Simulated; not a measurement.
# Simulated STM of Rh(310)

Aim: Tersoff-Hamann images and vacuum spectra of Rh(310).

Calculated with an electronic-structure code; plane-wave DFT, PBE-D3(BJ), built-in PAW, in the first sound run; inputs show where later runs differ.

This is a report of a sequence of runs, with most program output left out.

## 1. Starting point

The cell holds 15 atoms: 15 Rh. Cell: a = 3.800 Å, b = 6.008 Å, c = 25.412 Å, α = 90.0°, β = 90.0°, γ = 90.0°. Vacuum lies along c.

Coordinates:

```cif
data_structure
_symmetry_space_group_name_H-M 'P 1'
_symmetry_Int_Tables_number 1
_cell_length_a 3.8000
_cell_length_b 6.0083
_cell_length_c 25.4117
_cell_angle_alpha 90.000
_cell_angle_beta 90.000
_cell_angle_gamma 90.000
_cell_volume 580.19
loop_
_atom_site_label
_atom_site_type_symbol
_atom_site_fract_x
_atom_site_fract_y
_atom_site_fract_z
_atom_site_occupancy
Rh1 Rh 0.50000 0.90000 0.33449 1
Rh2 Rh 0.00000 0.20000 0.35814 1
Rh3 Rh 0.50000 0.50000 0.38178 1
Rh4 Rh 0.00000 0.80000 0.40542 1
Rh5 Rh 0.50000 0.10000 0.42907 1
Rh6 Rh 0.00000 0.40000 0.45271 1
Rh7 Rh 0.50000 0.70000 0.47636 1
Rh8 Rh 0.00000 0.00000 0.50000 1
Rh9 Rh 0.50000 0.30000 0.52364 1
Rh10 Rh 0.00000 0.60000 0.54729 1
Rh11 Rh 0.50000 0.90000 0.57093 1
Rh12 Rh 0.00000 0.20000 0.59458 1
Rh13 Rh 0.50000 0.50000 0.61822 1
Rh14 Rh 0.00000 0.80000 0.64186 1
Rh15 Rh 0.50000 0.10000 0.66551 1
```

## 2. Relaxation

The structure is relaxed first, because levels and dipoles at a surface follow the positions of the outer atoms.

The input, input.yaml:

```yaml
crystal:
  lattice:
    - [3.8, 0.0, 0.0]
    - [0.0, 6.00832755, 0.0]
    - [0.0, 0.0, 25.411658576]
  atoms:
    - { symbol: Rh, position: [0.5, 0.9, 0.3344921377] }
    - { symbol: Rh, position: [0.0, 0.2, 0.358136118] }
    - { symbol: Rh, position: [0.5, 0.5, 0.3817800984] }
    - { symbol: Rh, position: [0.0, 0.8, 0.4054240787] }
    - { symbol: Rh, position: [0.5, 0.1, 0.429068059] }
    - { symbol: Rh, position: [0.0, 0.4, 0.4527120393] }
    - { symbol: Rh, position: [0.5, 0.7, 0.4763560197] }
    - { symbol: Rh, position: [0.0, 0.0, 0.5] }
    - { symbol: Rh, position: [0.5, 0.3, 0.5236439803] }
    - { symbol: Rh, position: [0.0, 0.6, 0.5472879607] }
    - { symbol: Rh, position: [0.5, 0.9, 0.570931941] }
    - { symbol: Rh, position: [0.0, 0.2, 0.5945759213] }
    - { symbol: Rh, position: [0.5, 0.5, 0.6182199016] }
    - { symbol: Rh, position: [0.0, 0.8, 0.641863882] }
    - { symbol: Rh, position: [0.5, 0.1, 0.6655078623] }
kpoints:
  mp_grid: { grid: [7, 5, 1] }
hamiltonian:
  xc: pbe
  dispersion: d3bj
scf:
  occupations: { method: fermi_dirac, width: 0.1 }
  convergence: { dr2_threshold: 1.0e-08 }
efield:
  axis: 3
  dipole_correction: true
  ramp_position: 0.97
  ramp_width: 0.06
relax:
  f_tol: 0.015
  max_steps: 90
  constraints: [{ sites: [0, 1, 2, 3, 4] }]
output:
  write_potential: true
  write_density: true
  volumetric_format: npy
```

Started as:

```console
$ dft run input.yaml --threads 4 --pin off --max-ram 6144MiB --backend cpu --events-out ev --progress --plain --runs-dir out
```

Wall time 1.9 min (4 threads of AMD EPYC 7B13 (Zen 3), shared host); peak memory 2.2 GiB; 7.3 min of CPU time.

Relaxation path:

| step | energy less that of the first step (eV) | largest force component (eV/Å) |
| --- | --- | --- |
| 1 | 0.0000 | 1.0444 |
| 2 | -0.0924 | 0.5475 |
| 3 | -0.1109 | 0.0419 |
| 4 | -0.1111 | 0.0107 |

The run keeps the 2 symmetry operations that it works with, so distortions that break them were not tested.

The atoms that moved most (Å):

```
atom     dx      dy      dz  length
Rh15  0.000  -0.027  -0.146   0.148
Rh14  0.000  -0.006  -0.096   0.096
Rh11  0.000  -0.037  -0.036   0.052
Rh10  0.000  -0.045  -0.022   0.050
 Rh6  0.000   0.011  -0.036   0.038
 Rh9  0.000  -0.014  -0.022   0.026
Rh13  0.000  -0.007  -0.019   0.020
 Rh7  0.000  -0.010  -0.016   0.019
```

Numbers from this step:

```
energy at zero smearing        : -96043.0681 eV
work function, upper face      : 4.738 eV
work function, lower face      : 4.682 eV
dipole along the normal        : -0.006994 e·Å
step between the vacuum levels : 0.05543 eV
```

The relaxation took 4 steps and lowered the energy by 0.11 eV; the largest force on the free atoms ends at 0.011 eV/Å.

The work function of the upper face is 4.74 eV.

## 3. Images and spectra

This step: plane-wave DFT, PBE-D3(BJ), built-in PAW; Tersoff-Hamann images.

In the Tersoff-Hamann model the current follows the density of the states between the Fermi level and the bias, at the tip's place. That density is a faint tail, so the mesh is dense, empty bands are added and converged tightly, and narrow windows give the spectrum.

The input, input.yaml:

```yaml
crystal:
  lattice:
    - [3.8, 0.0, 0.0]
    - [0.0, 6.00832755, 0.0]
    - [0.0, 0.0, 25.411658576]
  atoms:
    - { symbol: Rh, position: [0.5, 0.9, 0.3344921377] }
    - { symbol: Rh, position: [0.0, 0.2, 0.358136118] }
    - { symbol: Rh, position: [0.5, 0.5, 0.3817800984] }
    - { symbol: Rh, position: [0.0, 0.8, 0.4054240787] }
    - { symbol: Rh, position: [0.5, 0.1, 0.429068059] }
    - { symbol: Rh, position: [0.0, 0.4018748708, 0.4512977796] }
    - { symbol: Rh, position: [0.5, 0.6983015997, 0.4757330036] }
    - { symbol: Rh, position: [0.0, -0.0012622515, 0.4994767101] }
    - { symbol: Rh, position: [0.5, 0.2976838195, 0.5227676926] }
    - { symbol: Rh, position: [0.0, 0.592582387, 0.5464153634] }
    - { symbol: Rh, position: [0.5, 0.8938054369, 0.5695151418] }
    - { symbol: Rh, position: [0.0, 0.1993717392, 0.5947151685] }
    - { symbol: Rh, position: [0.5, 0.4987952358, 0.61748457] }
    - { symbol: Rh, position: [0.0, 0.7989507051, 0.6381047174] }
    - { symbol: Rh, position: [0.5, 0.0955438211, 0.659763162] }
kpoints:
  mp_grid: { grid: [16, 10, 1] }
hamiltonian:
  xc: pbe
  dispersion: d3bj
scf:
  occupations: { method: fermi_dirac, width: 0.05 }
  convergence: { dr2_threshold: 1.0e-09 }
  n_extra_bands: 30
efield:
  axis: 3
  dipole_correction: true
  ramp_position: 0.97
  ramp_width: 0.06
output:
  band_densities:
    - { e_range: [-0.05, 0] }
    - { e_range: [-0.4, 0] }
    - { e_range: [-1.2, 0] }
    - { e_range: [0, 0.05] }
    - { e_range: [0, 0.4] }
    - { e_range: [0, 1.2] }
    - { e_range: [-2.0, -1.8] }
    - { e_range: [-1.8, -1.6] }
    - { e_range: [-1.6, -1.4] }
    - { e_range: [-1.4, -1.2] }
    - { e_range: [-1.2, -1.0] }
    - { e_range: [-1.0, -0.8] }
    - { e_range: [-0.8, -0.6] }
    - { e_range: [-0.6, -0.4] }
    - { e_range: [-0.4, -0.2] }
    - { e_range: [-0.2, 0.0] }
    - { e_range: [0.0, 0.2] }
    - { e_range: [0.2, 0.4] }
    - { e_range: [0.4, 0.6] }
    - { e_range: [0.6, 0.8] }
    - { e_range: [0.8, 1.0] }
    - { e_range: [1.0, 1.2] }
    - { e_range: [1.2, 1.4] }
    - { e_range: [1.4, 1.6] }
    - { e_range: [1.6, 1.8] }
    - { e_range: [1.8, 2.0] }
  band_residual_tolerance: 0.0001
  dos: { projected: true, e_range: [-5, 4] }
  write_potential: true
  write_density: true
  volumetric_format: npy
```

Run time: 3.9 min. Hardware: 4 threads; peak memory 5.5 GiB; 15 min of CPU time.

This step gave:

| Property | Result |
| --- | --- |
| energy at zero smearing | -96043.0756 eV |
| work function, upper face | 4.750 eV |
| work function, lower face | 4.693 eV |
| dipole along the normal | -0.007145 e·Å |
| decay constant at -0.05 V | 1.182 Å⁻¹ |
| decay constant at -0.4 V | 1.212 Å⁻¹ |
| decay constant at -1.2 V | 1.234 Å⁻¹ |
| decay constant at +0.05 V | 1.177 Å⁻¹ |
| decay constant at +0.4 V | 1.172 Å⁻¹ |
| decay constant at +1.2 V | 1.069 Å⁻¹ |
| step between the vacuum levels | 0.05662 eV |

Tip height over the top atom over a1 and a2. Constant current at the density 2.754e-07 e/Å^3, sample bias +0.05 V.

Values in Å, 12 rows by 16 columns, each cell a mean:
```
4.62 4.62 4.62 4.63 4.64 4.64 4.65 4.65 4.65 4.65 4.65 4.64 4.63 4.63 4.62 4.62
4.56 4.56 4.56 4.57 4.57 4.57 4.58 4.58 4.58 4.58 4.58 4.57 4.57 4.57 4.56 4.56
4.48 4.48 4.48 4.48 4.48 4.48 4.48 4.48 4.48 4.48 4.48 4.48 4.48 4.48 4.48 4.48
4.39 4.38 4.38 4.38 4.37 4.37 4.36 4.36 4.36 4.36 4.36 4.37 4.37 4.38 4.38 4.39
4.29 4.29 4.29 4.28 4.28 4.27 4.27 4.26 4.26 4.26 4.27 4.27 4.28 4.29 4.29 4.29
4.24 4.24 4.24 4.24 4.24 4.24 4.24 4.23 4.23 4.23 4.24 4.24 4.24 4.24 4.24 4.24
4.27 4.27 4.28 4.28 4.29 4.29 4.30 4.30 4.30 4.30 4.29 4.29 4.28 4.28 4.28 4.27
4.37 4.37 4.38 4.39 4.40 4.41 4.41 4.42 4.42 4.42 4.41 4.40 4.39 4.38 4.38 4.37
4.49 4.49 4.50 4.51 4.52 4.52 4.53 4.54 4.54 4.53 4.53 4.52 4.51 4.50 4.49 4.49
4.58 4.58 4.59 4.60 4.61 4.61 4.62 4.63 4.63 4.62 4.62 4.61 4.60 4.59 4.58 4.58
4.63 4.63 4.64 4.65 4.65 4.66 4.67 4.67 4.67 4.67 4.67 4.66 4.65 4.64 4.63 4.63
4.64 4.64 4.64 4.65 4.66 4.67 4.67 4.68 4.68 4.68 4.67 4.66 4.66 4.65 4.64 4.64
```
Columns: a1 from 0 to 0.963; rows upwards: a2 from 0 to 0.978.

Tip height over the top atom over a1 and a2. Constant current at the density 1.137e-05 e/Å^3, sample bias -0.05 V.

Values in Å, 12 rows by 16 columns, each cell a mean:
```
3.13 3.14 3.15 3.17 3.18 3.20 3.21 3.22 3.22 3.22 3.21 3.20 3.18 3.16 3.14 3.13
3.07 3.07 3.07 3.08 3.08 3.09 3.10 3.10 3.10 3.10 3.10 3.09 3.08 3.07 3.07 3.07
2.96 2.96 2.95 2.95 2.94 2.93 2.92 2.92 2.92 2.92 2.93 2.93 2.94 2.95 2.96 2.96
2.82 2.82 2.80 2.78 2.76 2.74 2.72 2.70 2.70 2.71 2.72 2.75 2.77 2.79 2.81 2.82
2.66 2.65 2.64 2.62 2.59 2.57 2.55 2.54 2.54 2.54 2.56 2.58 2.60 2.63 2.64 2.65
2.51 2.51 2.51 2.51 2.52 2.52 2.53 2.53 2.53 2.53 2.53 2.52 2.52 2.51 2.51 2.51
2.51 2.52 2.54 2.58 2.62 2.65 2.68 2.69 2.69 2.69 2.67 2.64 2.60 2.56 2.53 2.51
2.69 2.71 2.74 2.79 2.83 2.87 2.90 2.91 2.92 2.91 2.89 2.85 2.81 2.77 2.73 2.70
2.90 2.92 2.95 2.99 3.03 3.06 3.09 3.10 3.11 3.10 3.08 3.05 3.01 2.97 2.93 2.91
3.05 3.06 3.09 3.13 3.16 3.19 3.21 3.23 3.23 3.22 3.20 3.18 3.15 3.11 3.08 3.06
3.13 3.14 3.17 3.20 3.23 3.25 3.27 3.28 3.28 3.28 3.26 3.24 3.21 3.18 3.16 3.14
3.15 3.16 3.18 3.20 3.23 3.25 3.26 3.27 3.27 3.27 3.26 3.24 3.22 3.19 3.17 3.16
```
Columns: a1 from 0 to 0.963; rows upwards: a2 from 0 to 0.978.

Tip height over the top atom over a1 and a2. Constant current at the density 2.354e-04 e/Å^3, sample bias -1.2 V.

Ten even steps from '0' (2.55 Å) to '9' (3.29 Å):
```
777888889999999999998888877
777778888899999999888887777
777777778888888888887777777
666666777777777777777766666
666666666666666666666666666
555555555555555555555555555
444444444444333344444444444
333333333322222222333333333
222222222222222222222222222
111111111111111111111111111
000000011111111111111000000
000000001111111111110000000
000000111122222222111100000
000011122223333332222111000
111222333344444444333322211
223333444555555555544433332
444445556666666666665554444
555556667777788777776665555
666667778888888888887776666
777777888899999999888877777
777788889999999999998888777
777888899999999999999888877
778888899999999999999888887
```
Columns: a1 from 0 to 0.963; rows upwards: a2 from 0 to 0.978.

Tip height over the top atom over a1 and a2. Constant current at the density 5.860e-06 e/Å^3, sample bias -1.2 V.

Ten even steps from '0' (4.24 Å) to '9' (4.68 Å):
```
888899999999999999999999888
888888889999999999998888888
777788888888888888888888777
777777777777777777777777777
666666666666666666666666666
555555555555555555555555555
333333444444444444444433333
222222222222222222222222222
111111111111111111111111111
000000000011111111000000000
000000000000000000000000000
000000000000000000000000000
000000011111111111111000000
111111122222222222222111111
222222333333333333333322222
333344444455555555444444333
555555556666666666665555555
666666677777777777777666666
777777788888888888888777777
888888888999999999988888888
888888999999999999999988888
888899999999999999999999888
888999999999999999999999988
```
Columns: a1 from 0 to 0.963; rows upwards: a2 from 0 to 0.978.

Density over a1 and a2. Constant height 4.5 Å over the top atom, sample bias +0.4 V.

Values in units of 1e-6 e/Å³, 12 rows by 16 columns, each cell a mean:
```
3.2 3.2 3.3 3.4 3.5 3.5 3.6 3.7 3.7 3.7 3.6 3.5 3.4 3.3 3.2 3.2
2.7 2.8 2.8 2.8 2.9 2.9 3.0 3.0 3.0 3.0 3.0 2.9 2.9 2.8 2.8 2.8
2.2 2.2 2.3 2.3 2.3 2.3 2.3 2.3 2.3 2.3 2.3 2.3 2.3 2.3 2.3 2.2
1.8 1.8 1.8 1.8 1.8 1.8 1.8 1.8 1.8 1.8 1.8 1.8 1.8 1.8 1.8 1.8
1.5 1.5 1.5 1.5 1.5 1.5 1.5 1.5 1.5 1.5 1.5 1.5 1.5 1.5 1.5 1.5
1.4 1.4 1.4 1.4 1.4 1.4 1.4 1.4 1.4 1.4 1.4 1.4 1.4 1.4 1.4 1.4
1.5 1.5 1.6 1.6 1.7 1.7 1.7 1.7 1.8 1.7 1.7 1.7 1.6 1.6 1.6 1.5
1.9 1.9 2.0 2.1 2.1 2.2 2.3 2.3 2.3 2.3 2.3 2.2 2.1 2.0 2.0 1.9
2.5 2.5 2.6 2.7 2.8 2.9 3.0 3.1 3.1 3.1 3.0 2.9 2.8 2.6 2.5 2.5
3.0 3.0 3.1 3.3 3.4 3.6 3.7 3.8 3.8 3.7 3.6 3.5 3.4 3.2 3.1 3.0
3.3 3.4 3.5 3.6 3.8 3.9 4.0 4.1 4.1 4.1 4.0 3.9 3.7 3.5 3.4 3.3
3.4 3.4 3.5 3.6 3.7 3.9 4.0 4.0 4.0 4.0 3.9 3.8 3.7 3.5 3.4 3.4
```
Columns: a1 from 0 to 0.963; rows upwards: a2 from 0 to 0.978.

Local density of states 4 A over the top atom against energy, zero at the Fermi level; values in e/(Å³ eV):

```csv
energy (eV),mean over the cell,over Rh (atom 15)
-1.90,2.0e-6,3.2e-6
-1.70,2.5e-6,4.0e-6
-1.50,4.1e-6,5.0e-6
-1.30,5.4e-6,7.4e-6
-1.10,8.7e-6,1.2e-5
-0.90,1.0e-5,1.6e-5
-0.70,1.5e-5,2.3e-5
-0.50,2.0e-5,3.5e-5
-0.30,2.4e-5,4.3e-5
-0.10,2.3e-5,4.0e-5
-0.03,2.2e-5,3.7e-5
0.03,1.8e-5,3.1e-5
0.10,2.1e-5,3.5e-5
0.30,2.0e-5,3.9e-5
0.50,3.0e-5,5.9e-5
0.70,5.0e-5,8.1e-5
0.90,5.1e-5,7.9e-5
1.10,4.5e-5,6.9e-5
1.30,5.5e-5,8.7e-5
1.50,5.4e-5,9.4e-5
1.70,5.9e-5,1.0e-4
1.90,4.0e-5,6.7e-5
```

States from 0 to 0.05 eV. Planar mean of the window's density against height over the top atom:

```
height over the top atom (Å)  planar mean of the window's density (e/Å³)
                        1.50                                      3.1e-4
                        1.75                                      1.7e-4
                        2.00                                      9.6e-5
                        2.25                                      5.3e-5
                        2.50                                      3.0e-5
                        2.75                                      1.7e-5
                        3.00                                      9.3e-6
                        3.25                                      5.2e-6
                        3.50                                      2.9e-6
                        3.75                                      1.6e-6
                        4.00                                      9.0e-7
                        4.25                                      5.0e-7
                        4.50                                      2.8e-7
                        4.75                                      1.5e-7
                        5.00                                      8.4e-8
                        5.25                                      4.7e-8
                        5.50                                      2.6e-8
                        5.75                                      1.4e-8
                        6.00                                      7.9e-9
                        6.25                                      4.4e-9
                        6.50                                      2.5e-9
                        6.75                                      1.4e-9
                        7.00                                     7.7e-10
```

Projected DOS per atom over height of the atomic layer and energy from the Fermi level. Layers: Rh Rh Rh Rh Rh Rh Rh Rh Rh Rh Rh Rh Rh Rh Rh from below.

Ten even steps from '0' (0.16 states/eV) to '9' (2.80 states/eV), each cell a mean:
```
000000000000000
000000000000000
000000000000000
000000000000000
000000000000000
000000000000000
000000000000000
222221222122232
556667777766656
765555444545567
976543333445678
965443444344568
976444555444678
765343333343567
766443424343666
777445555544666
666657797655766
444634455445445
355645444546554
144443333334442
134564333455442
024676545677441
```
Columns: height of the atomic layer (Å) from 8.5 to 16.8 (not evenly spaced); rows upwards: energy from the Fermi level (eV) from -4.97 to 3.92.

Band density in the cb plane at fractional x = 0.500, with atoms of Rh within 0.2 Å of it.

Ten steps, logarithmic in the rise over the least value, from '0' (0.000 Å⁻³) to '9' (0.064 Å⁻³), each cell a mean:
```
00124688974124532100026677522455532100000000
00124689985111112221136887631123321000000000
00013578874100124543225776521011110000000000
00012456642000246765323553211011100000000000
00001233212221246776311222222211000000000000
00000111235653136776300012466432100000000000
00000012357885214554100024678742100000000000
00000013578996201221000025899753100000000000
00000013589875200012332025898642100000000000
00000012467753100025664214676422110000000000
00000011234432210136776411343111211000000000
00000001111223442136676421111333321100000000
00000111000245774224565310014676642100000000
00001222101367875212343210025888753100000000
00012344321257876300121122126998753100000000
00123567752147755200013465315778742100000000
```
Columns run along c (16.0 Å, from fractional 0.23 to 0.86 of the cell), rows up along b (6.0 Å). Atoms in or near the plane, at fractional coordinates: Rh at (0.33, 0.90), Rh at (0.38, 0.50), Rh at (0.43, 0.10), Rh at (0.48, 0.70), Rh at (0.52, 0.30), Rh at (0.57, 0.89), Rh at (0.62, 0.50), Rh at (0.66, 0.10).

Band density in the cb plane at fractional x = 0.500, with atoms of Rh within 0.2 Å of it.

Values in Å⁻³, 9 rows by 16 columns, each cell a mean:
```
0.00 0.05 0.40 0.31 0.02 0.03 0.01 0.01 0.20 0.12 0.02 0.05 0.02 0.00 0.00 0.00
0.00 0.03 0.21 0.22 0.00 0.02 0.09 0.02 0.15 0.09 0.01 0.01 0.00 0.00 0.00 0.00
0.00 0.01 0.03 0.02 0.01 0.05 0.21 0.04 0.02 0.02 0.02 0.01 0.00 0.00 0.00 0.00
0.00 0.00 0.01 0.10 0.16 0.02 0.12 0.02 0.00 0.08 0.17 0.02 0.00 0.00 0.00 0.00
0.00 0.00 0.02 0.23 0.29 0.01 0.01 0.02 0.01 0.23 0.28 0.03 0.00 0.00 0.00 0.00
0.00 0.00 0.01 0.08 0.09 0.01 0.01 0.15 0.05 0.07 0.09 0.01 0.00 0.00 0.00 0.00
0.00 0.00 0.00 0.01 0.02 0.04 0.02 0.18 0.07 0.01 0.03 0.04 0.01 0.00 0.00 0.00
0.00 0.01 0.01 0.00 0.09 0.20 0.02 0.05 0.02 0.00 0.26 0.27 0.04 0.00 0.00 0.00
0.00 0.02 0.10 0.05 0.06 0.21 0.02 0.01 0.04 0.04 0.19 0.33 0.05 0.00 0.00 0.00
```
Columns run along c (16.0 Å, from fractional 0.23 to 0.86 of the cell), rows up along b (6.0 Å). Atoms in or near the plane, at fractional coordinates: Rh at (0.33, 0.90), Rh at (0.38, 0.50), Rh at (0.43, 0.10), Rh at (0.48, 0.70), Rh at (0.52, 0.30), Rh at (0.57, 0.89), Rh at (0.62, 0.50), Rh at (0.66, 0.10).

Band density in the cb plane at fractional x = 0.500, with atoms of Rh within 0.2 Å of it.

Ten steps, logarithmic in the rise over the least value, from '0' (0.0 Å⁻³) to '9' (1.8 Å⁻³), each cell a mean:
```
00124688985224532110136786423555532100000000
00124689996211222332236888631223321000000000
00013588885200134664334777631111111000000000
00012466653101246776323565321111110000000000
00001234322221257887422333233221100000000000
00001122335653246876410112456432100000000000
00000112467875225654210024678643100000000000
00000113578986312332221136898753100000000000
00000013578875200123454225887753110000000000
00000012457753100135676324676432110000000000
00000012234432211247887422343222211000000000
00000011222233442246887521112344421000000000
00000111111246764235775420025777642100000000
00001122211368875323443210137998753100000000
00012334432257886311122232136999863100000000
00013567763246765310124565225788753100000000
```
Columns run along c (16.0 Å, from fractional 0.23 to 0.86 of the cell), rows up along b (6.0 Å). Atoms in or near the plane, at fractional coordinates: Rh at (0.33, 0.90), Rh at (0.38, 0.50), Rh at (0.43, 0.10), Rh at (0.48, 0.70), Rh at (0.52, 0.30), Rh at (0.57, 0.89), Rh at (0.62, 0.50), Rh at (0.66, 0.10).

By hand: a state at energy E under a flat barrier decays with κ = 0.512 √(barrier in eV) Å⁻¹. For the window at +0.05 V the mean barrier is 4.75 − (+0.03) = 4.73 eV, so κ = 1.11 Å⁻¹ for states at the zone centre; the fit gives 1.18 Å⁻¹. It is larger, as for states with momentum along the surface, which decay faster.

Over the biases and setpoints the corrugation runs from 0.43 to 0.86 Å.

## 4. A changed input

A run with a changed input: it repeats the earlier run that gave the images with kpoints.mp_grid.grid from [16, 10, 1] to [4, 3, 1]; its output block differs too.

input.yaml, the sections that differ from step 3:

```yaml
kpoints:
  mp_grid: { grid: [4, 3, 1] }
output:
  band_densities: [{ e_range: [-0.4, 0] }, { e_range: [0, 0.4] }]
  write_potential: true
  write_density: true
  volumetric_format: npy
# crystal, hamiltonian, scf, efield: as in step 3
```

It took 19 s on 4 threads; peak memory 2.1 GiB; 75 s of CPU time.

```
                                    quantity   this run  earlier run  difference
              work function, upper face (eV)      4.778        4.750       0.028
              work function, lower face (eV)      4.722        4.693       0.029
               dipole along the normal (e·Å)  -0.007055    -0.007145      9.0e-5
              decay constant at -0.4 V (Å⁻¹)      1.219        1.212      0.0073
corrugation at -0.4 V, setpoint from 3 Å (Å)     0.7277       0.8598       -0.13
              decay constant at +0.4 V (Å⁻¹)      1.171        1.172     -8.0e-4
corrugation at +0.4 V, setpoint from 3 Å (Å)     0.8598       0.8201       0.040
```

What moves beyond 0.01 in its unit (for the dipole 0.5 % and 5e-5 e·Å, for corrugations under 0.1 Å a tenth of their size): corrugation at -0.4 V, setpoint from 3 Å (-0.132 Å), corrugation at +0.4 V, setpoint from 3 Å (+0.0397 Å), work function, lower face (+0.0285 eV), work function, upper face (+0.0278 eV) and dipole along the normal (+9.01e-05 e·Å).

The change shows in the results, which are not taken further.

(Part 1 of 2 ends here.)

[Logs are printed without paths, hosts, clocks, repeated set-up lines and the standing remarks that a program may print on its own settings, such as how far it seeks lower states.]

[Hosts, paths, dates, database ids (printed as entryN), source tags and the programs' standing remarks are cut or masked in the printed files.]
